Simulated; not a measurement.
**1T-MnCl2 monolayer in a perpendicular field**

What dipole does a perpendicular field induce in the 1T-MnCl2 monolayer, and does the gap follow? A positive field points along +c.

Main program and level: unnamed code; plane-wave DFT, PBE-D4, built-in PAW.

## Step 1: Set-up

The cell holds 3 atoms: 2 Cl and 1 Mn. Cell: a = 3.720 Å, b = 3.720 Å, c = 34.959 Å, α = 90.0°, β = 90.0°, γ = 120.0°. Vacuum lies along c.

## Step 2: Relaxation

The starting cell is a guess, so the in-plane lattice and the atoms are relaxed first, with the slab cut off from its images along the normal.

input.yaml

```yaml
crystal:
  lattice:
    - [3.72, 0.0, 0.0]
    - [-1.86, 3.2216145021, 0.0]
    - [0.0, 0.0, 34.9587345402]
  atoms:
    - { symbol: Cl, position: [0.6666666667, 0.3333333333, 0.471985048] }
    - { symbol: Mn, position: [0.0, 0.0, 0.5], spin: 4.0 }
    - { symbol: Cl, position: [0.3333333333, 0.6666666667, 0.528014952] }
  periodic: [true, true, false]
magnetization:
  spin_polarized: true
kpoints:
  mp_grid: { grid: [12, 12, 1] }
hamiltonian:
  xc: pbe
  dispersion: d4
scf:
  occupations: { method: fermi_dirac, width: 0.05 }
  convergence: { dr2_threshold: 1.0e-09 }
relax:
  f_tol: 0.004
  max_steps: 90
  cell: {}
output:
  write_potential: true
  write_density: true
  volumetric_format: npy
```

On the command line:

```console
dft run input.yaml --threads 2 --pin off --max-ram 3072MiB --backend cpu --events-out ev --progress --plain --runs-dir out
```

Numbers of over 12 decimals in the logs are rounded to 6 here.

Output:

```text
Warning: relax.cell: scf.convergence.dr2_threshold = 1e-9 eV is looser than the 2.09773586623e-10 eV advised for a relaxation that steers and ends on the stress (1e-10 eV for each atom of the cell: 3, times the square of relax.cell.stress_2d_tol = 0.05 N/m over 12.0 Å (the atoms' height at the walk's start and 5 Å past either face), 4.181e-2 GPa, over a crystal's default 0.05). What an SCF threshold leaves in a stress goes as its square root, and in the free energy as the threshold itself, and one threshold admits the most on a small cell: [figures from the program's tests cut] Set scf.convergence.dr2_threshold to 2.09773586623e-10 eV or tighter. [rest of the remark cut]
Engine: dft, aarch64-unknown-linux-gnu
Pseudopotentials: kind: paw
Pseudopotential: Cl, paw, valence charge 7, recommended cutoff 420 eV (normal), Cl.paw
Pseudopotential: Mn, paw, valence charge 15, recommended cutoff 420 eV (normal), Mn.paw
Functional definition: PBE
  parameter kappa = 0.804
  parameter beta = 0.066725
  exchange = pbe_x(kappa = kappa, mu = beta*pi^2/3)
  correlation = pbe_c(beta = beta)
Crystal: 3 atoms, lattice volume = 418.960 Å³
Basis set: ecut = 420 eV, 8229 PW (Γ), exchange–correlation on 50×50×480 points (8 copies of the dense FFT grid, shifted against one another)
Bands: 21, of which v1, the nominal top of the filled ones, is band 15 counted from 1 (14 counted from 0)
Symmetry: 12 space group operations
Space group: P-3m1 (ITA 164), of the structure as read, at distance tolerance 7.5e-5 Å
Magnetic group: BNS 164.85 (UNI 1315), of the structure as read, at distance tolerance 7.5e-5 Å
k-points: 19 of 144
Non-local potential: Cl, projectors of the file, l = 0: 2, l = 1: 2, l = 2: 2
Non-local potential: Mn, projectors of the file, l = 0: 3, l = 1: 2, l = 2: 3, l = 3: 1
PAW form: soft (Blöchl's): semilocal exchange-correlation on the pseudo side does not see the compensation charge
PAW one-centre angular grid: Cl, 110 points (default); XC on 64 Gauss nodes
PAW one-centre angular grid: Mn, 590 points (default); XC on 64 Gauss nodes
Initial density: superposition of atomic densities (neutral atoms: chi_scale 0, normalization atom)
Starting moments: Σ|m| = 4 μB on 1 of 3 sites
Initial wavefunctions: pseudopotential atomic-orbital guess
Functional: x = pbe(κ = 0.804, μ = 0.219515), c = pbe(β = 0.066725)
iter 1 solved again at ethr=2.94e-3 eV; its pass at ethr=3.10e-3 eV (dr2=8.52e-1 eV) is discarded
SCF iter   1: F=—  HF=-6059.640012 eV  |F-HF|=—  |Δ(HF+E_count)|=         —  Δρ=1.94e-2 (↑1.94e-2 ↓1.27e-2)  dr2=8.38e-1  dr2_m=8.51e-1  M=4.976 μB ∫|m|=4.976 μB  β_m=0.30  ethr=2.94e-3  ⟨swp⟩=1.0  Hψ=7843  notcnv=0
Mixer restart at iter 1: flushing history
preconditioner: auto → Resta (q_TF=auto, 1.748 Å⁻¹)  ε∞=1.6  [insulator: Δε(μ)=0.130 eV  Ē_g=10.870 eV  σ=0.050 eV  W_gap=0.56  n_scr=18 (ndim 8)  ℏωp=8.3 eV  f_vac=0.831  D(μ)=0.43/eV (n_scr^D=4)  ε∞_Penn≈1.6  vacuum switching on, ρ_ref=8.6e-3 e/Å³]
spin=Collinear: Resta preconditioning applied to the charge; magnetization (m = ρ↑ − ρ↓) channel mixes plain (no charge-response kernel on spin).
SCF iter   2: F=—  HF=-6059.941791 eV  |F-HF|=—  |Δ(HF+E_count)|=   3.02e-1  Δρ=1.25e-2 (↑1.25e-2 ↓9.02e-3)  dr2=2.50e-1  dr2_m=3.95e-1  M=4.997 μB ∫|m|=4.997 μB  β_m=0.55  ethr=2.89e-3  ⟨swp⟩=4.1  Hψ=1588  notcnv=0  defer=9
SCF iter   3: F=—  HF=-6060.439871 eV  |F-HF|=—  |Δ(HF+E_count)|=         —  Δρ=2.25e-3 (↑2.25e-3 ↓1.16e-3)  dr2=2.03e-2  dr2_m=7.95e-3  M=5.000 μB ∫|m|=5.000 μB  β_m=0.55  ethr=8.64e-4  ⟨swp⟩=5.4  Hψ=2236  notcnv=0  defer=15
SCF iter   4: F=—  HF=-6060.468053 eV  |F-HF|=—  |Δ(HF+E_count)|=   2.82e-2  Δρ=7.56e-4 (↑7.56e-4 ↓3.85e-4)  dr2=2.71e-3  dr2_m=3.40e-4  M=5.000 μB ∫|m|=5.000 μB  β_m=0.51  ethr=6.99e-5  ⟨swp⟩=3.5  Hψ=1934  notcnv=0  defer=21
SCF iter   5: F=—  HF=-6060.467209 eV  |F-HF|=—  |Δ(HF+E_count)|=   8.44e-4  Δρ=2.83e-4 (↑2.83e-4 ↓2.48e-4)  dr2=6.43e-4  dr2_m=1.40e-4  M=5.000 μB ∫|m|=5.000 μB  β_m=0.58  ethr=9.36e-6  ⟨swp⟩=3.1  Hψ=1905  notcnv=0  defer=20
SCF iter   6: F=—  HF=-6060.468249 eV  |F-HF|=—  |Δ(HF+E_count)|=   1.04e-3  Δρ=1.11e-4 (↑8.10e-5 ↓1.11e-4)  dr2=5.49e-5  dr2_m=2.14e-5  M=5.000 μB ∫|m|=5.000 μB  β_m=0.69  ethr=2.22e-6  ⟨swp⟩=3.5  Hψ=1689  notcnv=0  defer=20
SCF iter   7: F=—  HF=-6060.468393 eV  |F-HF|=—  |Δ(HF+E_count)|=   1.44e-4  Δρ=3.13e-5 (↑2.55e-5 ↓3.13e-5)  dr2=6.43e-6  dr2_m=1.82e-6  M=5.000 μB ∫|m|=5.000 μB  β_m=0.62  ethr=1.89e-7  ⟨swp⟩=3.1  Hψ=1502  notcnv=0  defer=22
SCF iter   8: F=—  HF=-6060.468400 eV  |F-HF|=—  |Δ(HF+E_count)|=   7.49e-6  Δρ=8.28e-6 (↑4.65e-6 ↓8.28e-6)  dr2=1.88e-7  dr2_m=1.28e-7  M=5.000 μB ∫|m|=5.000 μB  β_m=0.76  ethr=2.22e-8  ⟨swp⟩=2.8  Hψ=1437  notcnv=0  defer=22
SCF iter   9: F=—  HF=-6060.468400 eV  |F-HF|=—  |Δ(HF+E_count)|=   4.17e-7  Δρ=1.43e-6 (↑9.11e-7 ↓1.43e-6)  dr2=3.17e-9  dr2_m=4.07e-9  M=5.000 μB ∫|m|=5.000 μB  β_m=0.87  ethr=6.48e-10  ⟨swp⟩=3.2  Hψ=1751  notcnv=0  defer=22
SCF iter  10: F=—  HF=-6060.468400 eV  |F-HF|=—  |Δ(HF+E_count)|=   1.47e-8  Δρ=1.35e-7 (↑1.35e-7 ↓9.28e-8)  dr2=3.52e-11  dr2_m=3.84e-11  M=5.000 μB ∫|m|=5.000 μB  β_m=0.90  ethr=1.09e-11  ⟨swp⟩=3.8  Hψ=1868  notcnv=0  defer=22
SCF iter  11: F=-6060.468400 eV  HF=-6060.468400 eV  |F-HF|=9.09e-13  |Δ(HF+E_count)|=  8.99e-10  Δρ=3.07e-8 (↑3.07e-8 ↓2.88e-8)  dr2=2.98e-12  dr2_m=2.69e-12  M=5.000 μB ∫|m|=5.000 μB  ethr=1.00e-12  ⟨swp⟩=6.9  Hψ=4911  notcnv=0
SCF 1 converged in 11 iterations: F = -6060.468400 eV  dr2 = 2.98e-12
  greatest PAW one-centre occupation: 1.004 electrons in one spin orbital (limit 2), on the Mn atom at site 1 (counted from 0), in its partial waves of l = 1
relax step   1: F+E_penalty+E_count = -6060.46840043 eV  Δ(F+E_penalty+E_count) = +0.000e0 eV  max|allowed force component| = 3.211e0 eV/Å  Δτ_max = 0.0000 Å  P = +8.851 N/m  Ω = 418.960 Å³  fix = [c, alpha, beta]  reactions: c +0.000 N/m  (11 SCF iters, accepted)
Crystal: 3 atoms, lattice volume = 421.687 Å³
Basis set: ecut = 420 eV, 8265 PW (Γ), exchange–correlation on 50×50×480 points (8 copies of the dense FFT grid, shifted against one another)
Initial density: handed on by an earlier stage of this run
Starting moments: Σ|m| = 4 μB on 1 of 3 sites; this step starts from the density that it was given
Initial wavefunctions: those handed on with the density
iter 1 solved again at ethr=2.36e-4 eV; its pass at ethr=3.10e-3 eV (dr2=6.85e-2 eV) is discarded
[...]
relax step   4: F+E_penalty+E_count = -6061.63780345 eV  Δ(F+E_penalty+E_count) = -9.167e-3 eV  max|allowed force component| = 5.155e-3 eV/Å  Δτ_max = 0.0411 Å  P = -0.115 N/m  Ω = 407.522 Å³  energy of the carried Pulay correction = +3.158e-4 eV  fix = [c, alpha, beta]  reactions: c -0.000 N/m  (9 SCF iters, accepted)
[...]
relax step   5: F+E_penalty+E_count = -6061.63802227 eV  Δ(F+E_penalty+E_count) = -2.188e-4 eV  max|allowed force component| = 7.729e-3 eV/Å  Δτ_max = 0.0043 Å  P = -0.080 N/m  Ω = 406.383 Å³  energy of the carried Pulay correction = +3.477e-4 eV  fix = [c, alpha, beta]  reactions: c -0.000 N/m  (7 SCF iters, accepted)
[...]
relax step   6: F+E_penalty+E_count = -6061.63811597 eV  Δ(F+E_penalty+E_count) = -9.370e-5 eV  max|allowed force component| = 1.000e-3 eV/Å  Δτ_max = 0.0006 Å  P = -0.007 N/m  Ω = 405.464 Å³  energy of the carried Pulay correction = +3.735e-4 eV  fix = [c, alpha, beta]  reactions: c -0.000 N/m  (7 SCF iters, accepted)
Initial wavefunctions: pseudopotential atomic-orbital guess (no wavefunctions were taken with the density)
iter 1 solved again at ethr=2.15e-6 eV; its pass at ethr=3.10e-3 eV (dr2=6.24e-4 eV) is discarded
SCF iter   1: F=—  HF=-6061.637726 eV  |F-HF|=—  |Δ(HF+E_count)|=         —  Δρ=1.30e-5 (↑6.91e-6 ↓1.30e-5)  dr2=3.90e-7  dr2_m=1.51e-7  M=5.000 μB ∫|m|=5.000 μB  β_m=0.65  ethr=2.15e-6  ⟨swp⟩=4.4  Hψ=9673  notcnv=0
eigensolver tolerance schedule: the retry pair's looser diagonalisation over-reported the residual by 1598.00 of it (diagonalisation noise at an unbounded share of the residual, at the tolerance the schedule requests for it); recorded, not acted on — ethr = c·dr2/N_el stays at c = 1.0e-1
spin=Collinear: Resta preconditioning applied to the charge; magnetization (m = ρ↑ − ρ↓) channel mixes plain (no charge-response kernel on spin).
SCF iter   2: F=—  HF=-6061.637773 eV  |F-HF|=—  |Δ(HF+E_count)|=   4.75e-5  Δρ=4.51e-6 (↑4.51e-6 ↓4.03e-6)  dr2=6.27e-8  dr2_m=3.23e-8  M=5.000 μB ∫|m|=5.000 μB  β_m=0.59  ethr=1.35e-9  ⟨swp⟩=4.2  Hψ=2157  notcnv=0
SCF iter   3: F=—  HF=-6061.637773 eV  |F-HF|=—  |Δ(HF+E_count)|=   2.16e-7  Δρ=1.96e-6 (↑7.42e-7 ↓1.96e-6)  dr2=1.51e-8  dr2_m=4.77e-9  M=5.000 μB ∫|m|=5.000 μB  β_m=0.65  ethr=2.16e-10  ⟨swp⟩=2.4  Hψ=1334  notcnv=0
SCF iter   4: F=—  HF=-6061.637773 eV  |F-HF|=—  |Δ(HF+E_count)|=   7.17e-8  Δρ=1.64e-6 (↑1.64e-6 ↓1.03e-6)  dr2=2.57e-9  dr2_m=5.80e-9  M=5.000 μB ∫|m|=5.000 μB  β_m=0.82  ethr=5.19e-11  ⟨swp⟩=2.8  Hψ=1601  notcnv=0
SCF iter   5: F=—  HF=-6061.637773 eV  |F-HF|=—  |Δ(HF+E_count)|=   2.37e-8  Δρ=5.32e-7 (↑1.24e-7 ↓5.32e-7)  dr2=2.91e-9  dr2_m=2.08e-10  M=5.000 μB ∫|m|=5.000 μB  β_m=0.78  ethr=8.85e-12  ⟨swp⟩=2.7  Hψ=1478  notcnv=0
SCF iter   6: F=—  HF=-6061.637773 eV  |F-HF|=—  |Δ(HF+E_count)|=  8.69e-10  Δρ=2.22e-7 (↑2.22e-7 ↓1.71e-7)  dr2=6.96e-10  dr2_m=8.62e-12  M=5.000 μB ∫|m|=5.000 μB  β_m=0.68  ethr=8.85e-12  ⟨swp⟩=2.7  Hψ=1566  notcnv=0
iter 7 met the thresholds in force, and the SCF goes on: an eigenvalue changes by 0.12 meV, over its tolerance of 0.06 meV (output.eigenvalues, Limitations)
SCF iter   7: F=-6061.637773 eV  HF=-6061.637773 eV  |F-HF|=3.37e-10  |Δ(HF+E_count)|=  9.26e-10  Δρ=1.75e-7 (↑7.00e-8 ↓1.75e-7)  dr2=3.30e-10  dr2_m=1.13e-11  M=5.000 μB ∫|m|=5.000 μB  β_m=0.75  ethr=2.40e-12  ⟨swp⟩=10.2  Hψ=5784  notcnv=0
SCF iter   8: F=-6061.637773 eV  HF=-6061.637773 eV  |F-HF|=1.36e-11  |Δ(HF+E_count)|=  6.37e-11  Δρ=2.66e-8 (↑9.09e-9 ↓2.66e-8)  dr2=6.78e-12  dr2_m=3.65e-13  M=5.000 μB ∫|m|=5.000 μB  ethr=1.14e-12  ⟨swp⟩=5.9  Hψ=3894  notcnv=0
SCF 7 converged in 8 iterations: F = -6061.637773 eV  dr2 = 6.78e-12
relax step   7: F+E_penalty+E_count = -6061.63777343 eV  Δ(F+E_penalty+E_count) = +3.425e-4 eV  max|allowed force component| = 1.057e-3 eV/Å  Δτ_max = 0.0000 Å  P = -0.008 N/m  Ω = 405.464 Å³  fix = [c, alpha, beta]  reactions: c -0.000 N/m  stress off target by 7.98e-3 N/m on what of the cell is left free  SCF on the basis re-selected at this cell (its energy is not comparable with the rows above)  (8 SCF iters)
basis re-selected at this cell: Δ(F+E_penalty+E_count) = +3.425e-4 eV, ΔP = -0.001 N/m vs the last step (what re-selecting the basis moved, of the pressure what is left beyond the Pulay correction that the steps carried, after the strain that the cell walked since its last selection, with what the two solves' SCF thresholds leave and, on support functions, any second-order correction that the steps lacked; it is no m [...]
WARN: The output density's exchange-correlation potential varies sharply where the density is thin. Do not read a vacuum level from v_tot or v_xc, or from such a field of the output density. On a cell that repeats whose density bears no net charge and no dipole along the vacuum's axis use v_es (v_loc + v_h of the components); under efield.dipole_correction with no amplitude use v_es + v_field, which holds any externa [...]
SCF converged after 8 iterations
an eigenvalue changed by more than its tolerance at an iteration that met the thresholds in force, so the SCF went on 1 time: the last check found none over its tolerance
Magnetization: 5.0000 μB (17.0000 up, 12.0000 down)
Absolute magnetization: 5.0001 μB (∫|ρ↑−ρ↓|, with the PAW one-centre terms)
Spin contamination: 0.0060 ħ² per cell (⟨S²⟩ above its minimum at these occupations)
Per-site moments (μB) at R_I (Å): [(0.118951, 1.045043), (4.369334, 1.045043), (0.118951, 1.045043)]
Free energy (F): -6061.637773 eV
Harris-Foulkes:  -6061.637773 eV  (|F-HF|=1.36e-11)
Internal energy: -6061.637773 eV  (E = F + TS)
E sigma→0 (E₀):  -6061.637773 eV
Fermi energy:    -5.409936 eV
--- Per-component energies (eV) ---
  E_band       = -730.267694
  E_kinetic    = 620.472728
  E_local      = -52095.852515  (includes V_loc(G=0)·N_el)
  E_nonlocal   = 311.530373
  E_hartree    = 25561.571338
  E_xc         = -324.274333
  E_vxc        = -384.603862  (∫ρ·V_xc dr)
  E_paw        = -2626.933269  (= ΣΔE_a)
  E_vpaw       = -304.957534  (= ΣTr[D̂ρ^β])
  E_aug_tail   = 0.000169  (compensation charges beyond the density's cutoff)
  E_ewald      = 22492.423341
  E_disp       = -0.575605  (pairwise vdW)
  E_smearing   = -0.000000  (= −TS)
  E_closure    = -0.000000  (closes the sum)
  Σ components = -6061.637773   (vs F -6061.637773, Δ=0.00e0)
--- Forces (eV/Å), atoms counted from 1 ---
  atom   1  Cl     0.00000000    -0.00000000    -0.00105657
  atom   2  Mn     0.00000000     0.00000000     0.00000000
  atom   3  Cl     0.00000000     0.00000000     0.00105657
  max |Σ_I F_I| component: 3.24e-17 eV/Å
--- 2D stress c σ (N/m, compression-positive) ---
       -0.007976       0.000000      -0.000000
       -0.000000      -0.007976      -0.000000
       -0.000000      -0.000000      -0.000000
  P = ½ c Tr σ = -0.0080 N/m
--- Band table (eV; the first three rows and the last of 38) ---
  k-point 0 ↑: bands = [... 11 lower, -8.3896, -8.3552, -8.3552, -7.9165, -6.2686, -6.2686, -2.5290, -1.1412, ... 2 higher]
  k-point 1 ↑: bands = [... 11 lower, -8.6337, -8.2353, -8.1098, -7.8074, -6.4081, -6.2987, -2.2968, -0.8748, ... 2 higher]
  k-point 2 ↑: bands = [... 11 lower, -8.5646, -8.2323, -7.9362, -7.7088, -6.6612, -6.3600, -1.7336, -0.3677, ... 2 higher]
  k-point 18 ↓: bands = [... 11 lower, -9.0502, -3.9539, -3.7748, -3.7748, -3.0815, -3.0815, 0.6582, 1.8841, ... 2 higher]
  the weakly bound empty levels are not read free of the cell's end (no_gap_told)
--- Relaxed structure (6 steps of the walk, 6 accepted, 1 SCFs on fresh bases) ---
  F+E_penalty+E_count = -6061.63777343 eV   max|allowed force component| = 1.057e-3 eV/Å   (the final SCF, on the basis selected at the relaxed cell)
  cell:  # Å, volume = 405.4641 Å³
    - [3.659595, 0.0, 0]
    - [-1.829797, 3.169302, 0]
    - [0, 0, 34.9587345402]
  atoms:
    - { symbol: Cl, position: [0.666667, 0.333333, 0.460013] }
    - { symbol: Mn, position: [0, 0, 0.5] }
    - { symbol: Cl, position: [0.333333, 0.666667, 0.539987] }
```

It took 59 s on 2 threads of Arm Neoverse V2, shared host; peak memory 0.79 GiB; 1.9 min of CPU time.

Relaxation path:

```csv
step,energy less that of the first step (eV),largest force component (eV/Å),volume (Å³)
1,0.0000,3.2105,418.96
2,-0.9038,1.3758,421.69
3,-1.1602,0.2181,411.84
4,-1.1694,0.0052,407.52
5,-1.1696,0.0077,406.38
6,-1.1697,0.0010,405.46
7*,-1.1694,0.0011,405.46
```

Relaxation steps marked * repeat the geometry before them on a plane-wave basis chosen anew for their cell, so energy and pressure can jump there.

Forces are held to the 12 operations that the run works with; a distortion that breaks them can't arise in this run.

```csv
cell as run,before,after,change
a (Å),3.720,3.660,-1.6 %
b (Å),3.720,3.660,-1.6 %
```

The atoms that moved most (Å, along periodic axes as changes of fractional coordinates times the final cell, across vacuum about the mean position):

```csv
atom,dx,dy,dz,length
Cl3,0.000,0.000,0.419,0.419
Cl1,0.000,0.000,-0.419,0.419
```

Final coordinates:

```xyz
3
Lattice="3.6596 0.0000 0.0000 -1.8298 3.1693 0.0000 0.0000 0.0000 34.9587" Properties=species:S:1:pos:R:3
Cl    1.8298    1.0564   16.0815
Mn    0.0000    0.0000   17.4794
Cl    0.0000    2.1129   18.8773
```

This step gave:

* total moment: 5.000 μB
* site moments: 0.1190, 4.369, 0.1190 μB

Site moment by atom:

```csv
atom,site moment (μB)
Cl1,0.12
Mn2,4.37
Cl3,0.12
```

The lattice constant a goes from 3.720 to 3.660 Å.

[end of part 1 of 3]

[Logs are printed without paths, hosts, clocks, repeated set-up lines and the standing remarks that a program may print on its own settings, such as how far it seeks lower states.]

[Hosts, paths, dates, database ids (printed as entryN), source tags and the programs' standing remarks are cut or masked in the printed files.]

[Maps of the electrostatic potential energy from the program leave out the sawtooth potential of an applied field or a dipole correction, so their vacuum need not be flat; planar profiles and work functions include it.]
